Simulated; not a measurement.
Computed results, one entry a study.

## How Ta(110) screens a field

The cell holds 6 atoms: 6 Ta. Its edges and angles: a = 2.867 Å, b = 2.867 Å, c = 29.703 Å, α = 90.0°, β = 90.0°, γ = 70.5°. Vacuum lies along c.

```
method                                       : plane-wave DFT, PBE, built-in PAW (and 1 further level or step)
program                                      : unnamed code
settings of one run                          : cutoff 420 eV, 18×18×1 k-mesh, Fermi-Dirac occupations, smearing width 0.1 eV, metal Ta, face 110, 6 layers
cost                                         : 10 runs, 14 min in all on 2 threads of Arm Neoverse V2, shared host (the runs of this entry)
notes                                        : The program’s warnings: xc potential rough in thin density. The atoms are held at bulk positions with the tabulated experimental lattice constant.
work function                                : 4.78 eV
image plane, upper face                      : 2.16 Å
induced electrons on the upper face over ε₀E : -0.998
equivalent conductor thickness p/(ε₀AE)      : 16.0 Å
inner field over outer field                 : 5.5e-4
```

The induced charge has its centre 2.16 Å outside the outermost atoms; this is the plane from which a capacitor's gap or an image potential counts. The equivalent conductor thickness exceeds the distance between the outer atoms by 4.31 Å, about the sum of the two image-plane distances.

[Logs are printed without paths, hosts, clocks, repeated set-up lines and the standing remarks that a program may print on its own settings, such as how far it seeks lower states.]

[Hosts, paths, dates, database ids (printed as entryN), source tags and the programs' standing remarks are cut or masked in the printed files.]

[Maps of the electrostatic potential energy from the program leave out the sawtooth potential of an applied field or a dipole correction, so their vacuum need not be flat; planar profiles and work functions include it.]
